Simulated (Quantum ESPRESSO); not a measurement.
# Band extrema and thermoelectric coefficients of Sr2SeO (invented, started as alpha-NaFeO2), part 2 of 7

How do electrons and holes move in Sr2SeO (invented, started as alpha-NaFeO2)? Find the band edges, their curvature and the transport coefficients against doping.

Quantum ESPRESSO 7.5; DFT PBEsol, scalar-relativistic, plane waves, GBRV ultrasoft pseudopotentials.

So far, gap on the ground-state mesh (eV): step 2 (a first look on a coarse mesh) 1.99.

**3. Relaxation**

Band edges move by tens of meV for each per cent of volume, so cell and ions are relaxed before anything is read from the bands.

Contents of relax.in:

```
 &control
    calculation='vc-relax',
    prefix='x',
    outdir='./tmp',
    pseudo_dir='./pseudo',
    tprnfor=.true.,
    tstress=.true.,
    forc_conv_thr=2.0d-05,
    etot_conv_thr=1.0d-07,
    nstep=40,
 /
 &system
    ibrav=0,
    nat=4,
    ntyp=3,
    ecutwfc=45.0,
    ecutrho=270.0,
    occupations='fixed',
    nbnd=18,
 /
 &electrons
    conv_thr=1.0d-11,
    mixing_beta=0.7,
    electron_maxstep=100,
 /
 &ions
 /
 &cell
    press_conv_thr=0.1,
 /
ATOMIC_SPECIES
 O      15.9990  O.upf
 Se     78.9710  Se.upf
 Sr     87.6200  Sr.upf
CELL_PARAMETERS angstrom
     2.029396221    1.171672454    6.627981000
    -2.029396221    1.171672454    6.627981000
     0.000000000   -2.343344909    6.627981000
ATOMIC_POSITIONS crystal
 O      0.000000000   0.000000000   0.000000000
 Se     0.500000000   0.500000000   0.500000000
 Sr     0.250000000   0.250000000   0.250000000
 Sr     0.750000000   0.750000000   0.750000000
K_POINTS automatic
 9 9 9 0 0 0
```

Launch:

```sh
OMP_NUM_THREADS=1 mpirun -n 4 pw.x -nk 4 -in relax.in > relax.out
```

The log of the run:

```text
[banner, memory and clock lines left out]
Program PWSCF v.7.5

     Message from routine setup:
     using ibrav=0 with symmetry is DISCOURAGED, use correct ibrav instead

     G-vector sticks info

     bravais-lattice index     =            0
     lattice parameter (alat)  =      13.2848  a.u.
     unit-cell volume          =     638.1197 (a.u.)^3
     number of atoms/cell      =            4
     number of atomic types    =            3
     number of electrons       =        32.00
     number of Kohn-Sham states=           18
     kinetic-energy cutoff     =      45.0000  Ry
     charge density cutoff     =     270.0000  Ry
     scf convergence threshold =      1.0E-11
     mixing beta               =       0.7000
     number of iterations used =            8  plain     mixing
     energy convergence thresh.=      1.0E-07
     force convergence thresh. =      2.0E-05
     press convergence thresh. =      1.0E-01
     Exchange-correlation= SLA  PW   PSX  PSC
                           (   1   4  10   8   0   0   0)
     nstep                     =           40

     celldm(1)=  13.284842  celldm(2)=   0.000000  celldm(3)=   0.000000
     celldm(4)=   0.000000  celldm(5)=   0.000000  celldm(6)=   0.000000

     crystal axes: (cart. coord. in units of alat)
               a(1) = (   0.288675   0.166667   0.942809 )
               a(2) = (  -0.288675   0.166667   0.942809 )
               a(3) = (   0.000000  -0.333333   0.942809 )

     reciprocal axes: (cart. coord. in units 2 pi/alat)
               b(1) = (  1.732051  1.000000  0.353553 )
               b(2) = ( -1.732051  1.000000  0.353553 )
               b(3) = (  0.000000 -2.000000  0.353553 )

     PseudoPot. # 1 for O  read from file:
     ./pseudo/O.upf
     Pseudo is Ultrasoft + core correction, Zval =  6.0
     Using radial grid of  737 points,  5 beta functions with:
                l(1) =   0
                l(2) =   0
                l(3) =   1
                l(4) =   1
                l(5) =   2
     Q(r) pseudized with  8 coefficients,  rinner =    0.900   0.900   0.900
                                                       0.900   0.900

     PseudoPot. # 2 for Se read from file:
     ./pseudo/Se.upf
     Pseudo is Ultrasoft + core correction, Zval =  6.0
     Using radial grid of  877 points,  6 beta functions with:
                l(1) =   0
                l(2) =   0
                l(3) =   1
                l(4) =   1
                l(5) =   2
                l(6) =   2
     Q(r) pseudized with  8 coefficients,  rinner =    1.300   1.300   1.300
                                                       1.300   1.300

     PseudoPot. # 3 for Sr read from file:
     ./pseudo/Sr.upf
     Pseudo is Ultrasoft + core correction, Zval = 10.0
     Using radial grid of  883 points,  6 beta functions with:
                l(1) =   0
                l(2) =   0
                l(3) =   1
                l(4) =   1
                l(5) =   2
[...]
Q(r) pseudized with  6 coefficients,  rinner =    1.400   1.400   1.400
                                                       1.400   1.400

     atomic species   valence    mass     pseudopotential
     O                 6.00    15.99900     O ( 1.00)
     Se                6.00    78.97100     Se( 1.00)
     Sr               10.00    87.62000     Sr( 1.00)

     12 Sym. Ops., with inversion, found

   Cartesian axes

     site n.     atom                  positions (alat units)
         1        O      tau(   1) = (   0.0000000   0.0000000   0.0000000  )
         2        Se     tau(   2) = (   0.0000000  -0.0000000   1.4142136  )
         3        Sr     tau(   3) = (   0.0000000  -0.0000000   0.7071068  )
         4        Sr     tau(   4) = (   0.0000000  -0.0000000   2.1213204  )

     number of k points=    85
                       cart. coord. in units 2pi/alat
        k(    1) = (   0.0000000   0.0000000   0.0000000), wk =   0.0027435
        k(    2) = (   0.0000000  -0.2222222   0.0392837), wk =   0.0164609
        k(    3) = (   0.0000000  -0.4444445   0.0785674), wk =   0.0164609
        k(    4) = (   0.0000000  -0.6666667   0.1178511), wk =   0.0164609
        k(    5) = (   0.0000000  -0.8888890   0.1571348), wk =   0.0164609
        k(    6) = (  -0.1924501  -0.1111111   0.0785674), wk =   0.0164609
        k(    7) = (  -0.1924501  -0.3333334   0.1178511), wk =   0.0329218
        k(    8) = (  -0.1924501  -0.5555556   0.1571348), wk =   0.0329218
        k(    9) = (  -0.1924501  -0.7777779   0.1964185), wk =   0.0329218
        k(   10) = (  -0.1924501   1.0000001  -0.1178511), wk =   0.0329218
        k(   11) = (  -0.1924501   0.7777779  -0.0785674), wk =   0.0329218
        k(   12) = (  -0.1924501   0.5555556  -0.0392837), wk =   0.0329218
        k(   13) = (  -0.1924501   0.3333334   0.0000000), wk =   0.0164609
        k(   14) = (  -0.3849002  -0.2222222   0.1571348), wk =   0.0164609
        k(   15) = (  -0.3849002  -0.4444445   0.1964185), wk =   0.0329218
        k(   16) = (  -0.3849002  -0.6666667   0.2357023), wk =   0.0329218
[...]
Dense  grid:    47819 G-vectors     FFT dimensions: (  72,  72,  72)

     Smooth grid:    26093 G-vectors     FFT dimensions: (  60,  60,  60)

     Check: negative core charge=   -0.000001

     Initial potential from superposition of free atoms

     starting charge      31.9384, renormalised to      32.0000

     negative rho (up, down):  1.274E-01 0.000E+00
     Starting wfcs are   34 randomized atomic wfcs

     per-process dynamical memory:    91.8 Mb

     Self-consistent Calculation

     iteration #  1     ecut=    45.00 Ry     beta= 0.70
     Davidson diagonalization with overlap
     ethr =  1.00E-02,  avg # of iterations =  2.2

     negative rho (up, down):  1.289E-01 0.000E+00

     total energy              =    -215.60563837 Ry
     estimated scf accuracy    <       0.96076360 Ry

     iteration #  2     ecut=    45.00 Ry     beta= 0.70
     Davidson diagonalization with overlap
     ethr =  3.00E-03,  avg # of iterations =  5.3

     negative rho (up, down):  1.292E-01 0.000E+00

     total energy              =    -214.74704434 Ry
     estimated scf accuracy    <       8.17286101 Ry

     iteration #  3     ecut=    45.00 Ry     beta= 0.70
     Davidson diagonalization with overlap
     ethr =  3.00E-03,  avg # of iterations =  4.1

     negative rho (up, down):  1.302E-01 0.000E+00

     total energy              =    -216.12053364 Ry
     estimated scf accuracy    <       0.24840460 Ry

     iteration #  4     ecut=    45.00 Ry     beta= 0.70
     Davidson diagonalization with overlap
[...]
Davidson diagonalization with overlap
     ethr =  4.90E-10,  avg # of iterations =  4.0

     negative rho (up, down):  1.318E-01 0.000E+00

     total energy              =    -216.17571897 Ry
     estimated scf accuracy    <       0.00000003 Ry

     iteration # 11     ecut=    45.00 Ry     beta= 0.70
     Davidson diagonalization with overlap
     ethr =  8.53E-11,  avg # of iterations =  2.2

     negative rho (up, down):  1.318E-01 0.000E+00

     total energy              =    -216.17571898 Ry
     estimated scf accuracy    <          1.5E-09 Ry

     iteration # 12     ecut=    45.00 Ry     beta= 0.70
     Davidson diagonalization with overlap
     ethr =  4.55E-12,  avg # of iterations =  4.1

     negative rho (up, down):  1.318E-01 0.000E+00

     total energy              =    -216.17571898 Ry
     estimated scf accuracy    <          8.9E-11 Ry

     iteration # 13     ecut=    45.00 Ry     beta= 0.70
     Davidson diagonalization with overlap
     ethr =  2.78E-13,  avg # of iterations =  4.0

     negative rho (up, down):  1.318E-01 0.000E+00

     total energy              =    -216.17571898 Ry
     estimated scf accuracy    <          1.6E-12 Ry

     iteration # 14     ecut=    45.00 Ry     beta= 0.70
     Davidson diagonalization with overlap
     ethr =  1.00E-13,  avg # of iterations =  1.4

     negative rho (up, down):  1.318E-01 0.000E+00

     total energy              =    -216.17571898 Ry
     estimated scf accuracy    <          5.6E-13 Ry

     iteration # 15     ecut=    45.00 Ry     beta= 0.70
     Davidson diagonalization with overlap
     ethr =  1.00E-13,  avg # of iterations =  1.0

     negative rho (up, down):  1.318E-01 0.000E+00

     End of self-consistent calculation

          k = 0.0000 0.0000 0.0000 (  3057 PWs)   bands (ev):

[...]
k = 0.0000-0.2275 0.0392 (  3088 PWs)   bands (ev):

[...]
k = 0.0000-0.4550 0.0784 (  3099 PWs)   bands (ev):

[...]
k = 0.0000-0.6825 0.1176 (  3105 PWs)   bands (ev):

[...]
k = 0.0000-0.9099 0.1568 (  3110 PWs)   bands (ev):

[...]
k =-0.1970 1.0237-0.1176 (  3120 PWs)   bands (ev):

[...]
k =-0.1970 0.7962-0.0784 (  3120 PWs)   bands (ev):

[...]
k =-0.1970 0.5687-0.0392 (  3100 PWs)   bands (ev):

[...]
k =-0.3940 1.1374-0.0784 (  3119 PWs)   bands (ev):

[...]
k =-0.3940 0.9099-0.0392 (  3124 PWs)   bands (ev):

[...]
k =-0.5910 1.2512-0.0392 (  3118 PWs)   bands (ev):

[...]
k = 0.0000 0.0000 0.1176 (  3045 PWs)   bands (ev):

[...]
k = 0.0000-0.2275 0.1568 (  3087 PWs)   bands (ev):

[...]
k = 0.0000 0.4550 0.0392 (  3100 PWs)   bands (ev):

[...]
k =-0.1970 1.2512-0.0392 (  3111 PWs)   bands (ev):

[...]
k =-0.3940-0.2275 0.2743 (  3116 PWs)   bands (ev):

[...]
k =-0.3940-0.4550 0.3135 (  3114 PWs)   bands (ev):

[...]
k =-0.5910-0.3412 0.3527 (  3118 PWs)   bands (ev):

[...]
k = 0.9850 0.1137-0.1960 (  3119 PWs)   bands (ev):

[...]
k = 0.7880 0.4550-0.1960 (  3125 PWs)   bands (ev):

[...]
k = 0.7880 0.2275-0.1568 (  3112 PWs)   bands (ev):

[...]
k = 0.5910 0.3412-0.1176 (  3109 PWs)   bands (ev):

[...]
k = 0.0000 0.0000 0.2352 (  3060 PWs)   bands (ev):

[...]
k = 0.0000-0.2275 0.2743 (  3075 PWs)   bands (ev):

[...]
k = 0.0000-0.4550 0.3135 (  3098 PWs)   bands (ev):

[...]
k =-0.1970-0.1137 0.3135 (  3091 PWs)   bands (ev):

[...]
k =-0.1970-0.3412 0.3527 (  3103 PWs)   bands (ev):

[...]
k =-0.1970 1.2512 0.0784 (  3111 PWs)   bands (ev):

[...]
k =-0.1970 1.0237 0.1176 (  3118 PWs)   bands (ev):

[...]
k =-0.3940-0.2275 0.3919 (  3116 PWs)   bands (ev):

[...]
k =-0.3940 1.5924 0.0784 (  3110 PWs)   bands (ev):

[...]
k =-0.3940 1.3649 0.1176 (  3107 PWs)   bands (ev):

[...]
k =-0.3940 1.1374 0.1568 (  3116 PWs)   bands (ev):

[...]
k = 1.1821 0.6825-0.2352 (  3117 PWs)   bands (ev):

[...]
k = 1.1821 0.4550-0.1960 (  3113 PWs)   bands (ev):

[...]
k = 0.9850 0.5687-0.1568 (  3108 PWs)   bands (ev):

[...]
k = 0.0000 0.0000 0.3527 (  3069 PWs)   bands (ev):

[...]
k =-0.0000-0.2275 0.3919 (  3083 PWs)   bands (ev):

[...]
k =-0.0000 1.5924 0.0784 (  3097 PWs)   bands (ev):

[...]
10.2771  11.3862

          k = 0.0000 1.3649 0.1176 (  3116 PWs)   bands (ev):

[...]
9.8010  11.8016

          k =-0.1970-0.1137 0.4311 (  3092 PWs)   bands (ev):

[...]
10.7652  11.7112

          k =-0.1970 1.7062 0.1176 (  3105 PWs)   bands (ev):

[...]
10.6157  11.4936

          k =-0.1970 1.4787 0.1568 (  3113 PWs)   bands (ev):

   -26.1535 -26.1115  -9.3640  -8.5404  -8.3070  -8.1715  -8.1142  -8.0928
    -7.2715  -3.4123   4.8825   5.3594   5.6338   6.1919   6.4161   6.9586
    10.2666  11.5122

          k = 1.3791 0.7962-0.1960 (  3096 PWs)   bands (ev):

   -26.1653 -26.1141  -9.3365  -8.4854  -8.2112  -8.1924  -8.1163  -8.0570
    -7.2956  -3.4702   4.8667   5.3837   5.6201   6.2798   6.4796   7.2656
    10.3103  11.6829

          k = 0.0000 0.0000 0.4703 (  3095 PWs)   bands (ev):

   -26.1854 -26.1203  -9.3132  -8.3260  -8.1232  -8.1232  -8.0494  -8.0494
    -7.4053  -3.5758   5.0960   5.4739   5.5998   5.5998   7.4380   7.4380
    10.8626  11.7988

          k = 0.0000 1.8199 0.1568 (  3088 PWs)   bands (ev):

   -26.1797 -26.1186  -9.3127  -8.3707  -8.1499  -8.1442  -8.0952  -8.0502
    -7.3534  -3.5448   4.9919   5.3557   5.6061   5.9525   7.1025   7.3906
    10.7739  11.6337

     highest occupied, lowest unoccupied level (ev):     7.6591    9.4738

!    total energy              =    -216.17571898 Ry
     estimated scf accuracy    <          2.4E-14 Ry

     The total energy is the sum of the following terms:
     one-electron contribution =     -36.98439082 Ry
     hartree contribution      =      32.76133270 Ry
     xc contribution           =     -73.16340875 Ry
     ewald contribution        =    -138.78925210 Ry

     convergence has been achieved in  15 iterations

     negative rho (up, down):  1.318E-01 0.000E+00

     Forces acting on atoms (cartesian axes, Ry/au):

     atom    1 type  1   force =     0.00000000   -0.00000000    0.00000000
     atom    2 type  2   force =     0.00000000   -0.00000000   -0.00000000
     atom    3 type  3   force =    -0.00000000   -0.00000000   -0.00000111
     atom    4 type  3   force =     0.00000000    0.00000000    0.00000111

     Total force =     0.000002     Total SCF correction =     0.000000
     SCF correction compared to forces is large: reduce conv_thr to get better values

     Computing stress (Cartesian axis) and pressure

     negative rho (up, down):  1.318E-01 0.000E+00
          total   stress  (Ry/bohr**3)                   (kbar)     P=        0.06
   0.00000051  -0.00000000   0.00000000            0.08       -0.00        0.00
  -0.00000000   0.00000051   0.00000000           -0.00        0.08        0.00
   0.00000000   0.00000000   0.00000028            0.00        0.00        0.04

     XML data file, charge density, pseudopotentials, collected wavefunctions
```

Run time: 12 min. Hardware: 4 MPI ranks of Arm Neoverse V2, shared host; peak memory 0.16 GiB.

Relaxation path:

| step | energy less that of the first step (eV) | largest force (eV/Å) | volume (Å³) |
| --- | --- | --- | --- |
| 1 | 0.0000 | 2.9795 | 94.56 |
| 2 | -0.3213 | 2.2199 | 95.25 |
| 3 | -0.5716 | 1.4579 | 95.14 |
| 4 | -0.7726 | 0.3619 | 93.87 |
| 5 | -0.8002 | 0.0930 | 92.47 |
| 6 | -0.8055 | 0.1091 | 91.70 |
| 7 | -0.8104 | 0.0440 | 90.58 |
| 8 | -0.8108 | 0.0048 | 90.31 |
| 9 | -0.8110 | 0.0066 | 90.28 |
| 10 | -0.8112 | 0.0108 | 90.30 |
| 11 | -0.8114 | 0.0087 | 90.37 |
| 12 | -0.8115 | 0.0025 | 90.43 |
| 13 | -0.8115 | 0.0007 | 90.44 |
| 14 | -0.8115 | 0.0000 | 90.44 |
| 15 | -0.8107 | 0.0000 | 90.44 |

```csv
"conventional cell, symmetrised",before,after,change
a (Å),4.059,3.965,-2.3 %
b (Å),4.059,3.965,-2.3 %
c (Å),19.884,19.930,+0.2 %
volume (Å³/atom),23.64,22.61,-4.4 %
```

The atoms that moved most (Å, as changes of fractional coordinates times the final cell):

| atom | dx | dy | dz | length |
| --- | --- | --- | --- | --- |
| Sr4 | 0.000 | 0.000 | -0.268 | 0.268 |
| Sr3 | 0.000 | 0.000 | 0.268 | 0.268 |

Numbers from this step:

| Item | Value |
| --- | --- |
| free energy | -2941.2205 eV |
| energy per atom | -735.3051 eV |
| volume per atom | 22.61 Å³ |
| pressure | 0.006667 GPa |
| gap on the ground-state mesh | 1.815 eV |

The relaxation ends with a largest force of 2.9e-5 eV/Å.

[end of part 2 of 7]

[Launcher and loader lines and one remark on files are left out of these logs.]

[Logs are printed without paths, hosts, clocks, repeated set-up lines and the standing remarks that a program may print on its own settings, such as how far it seeks lower states.]

[Hosts, paths, dates, database ids (printed as entryN), source tags and the programs' standing remarks are cut or masked in the printed files.]
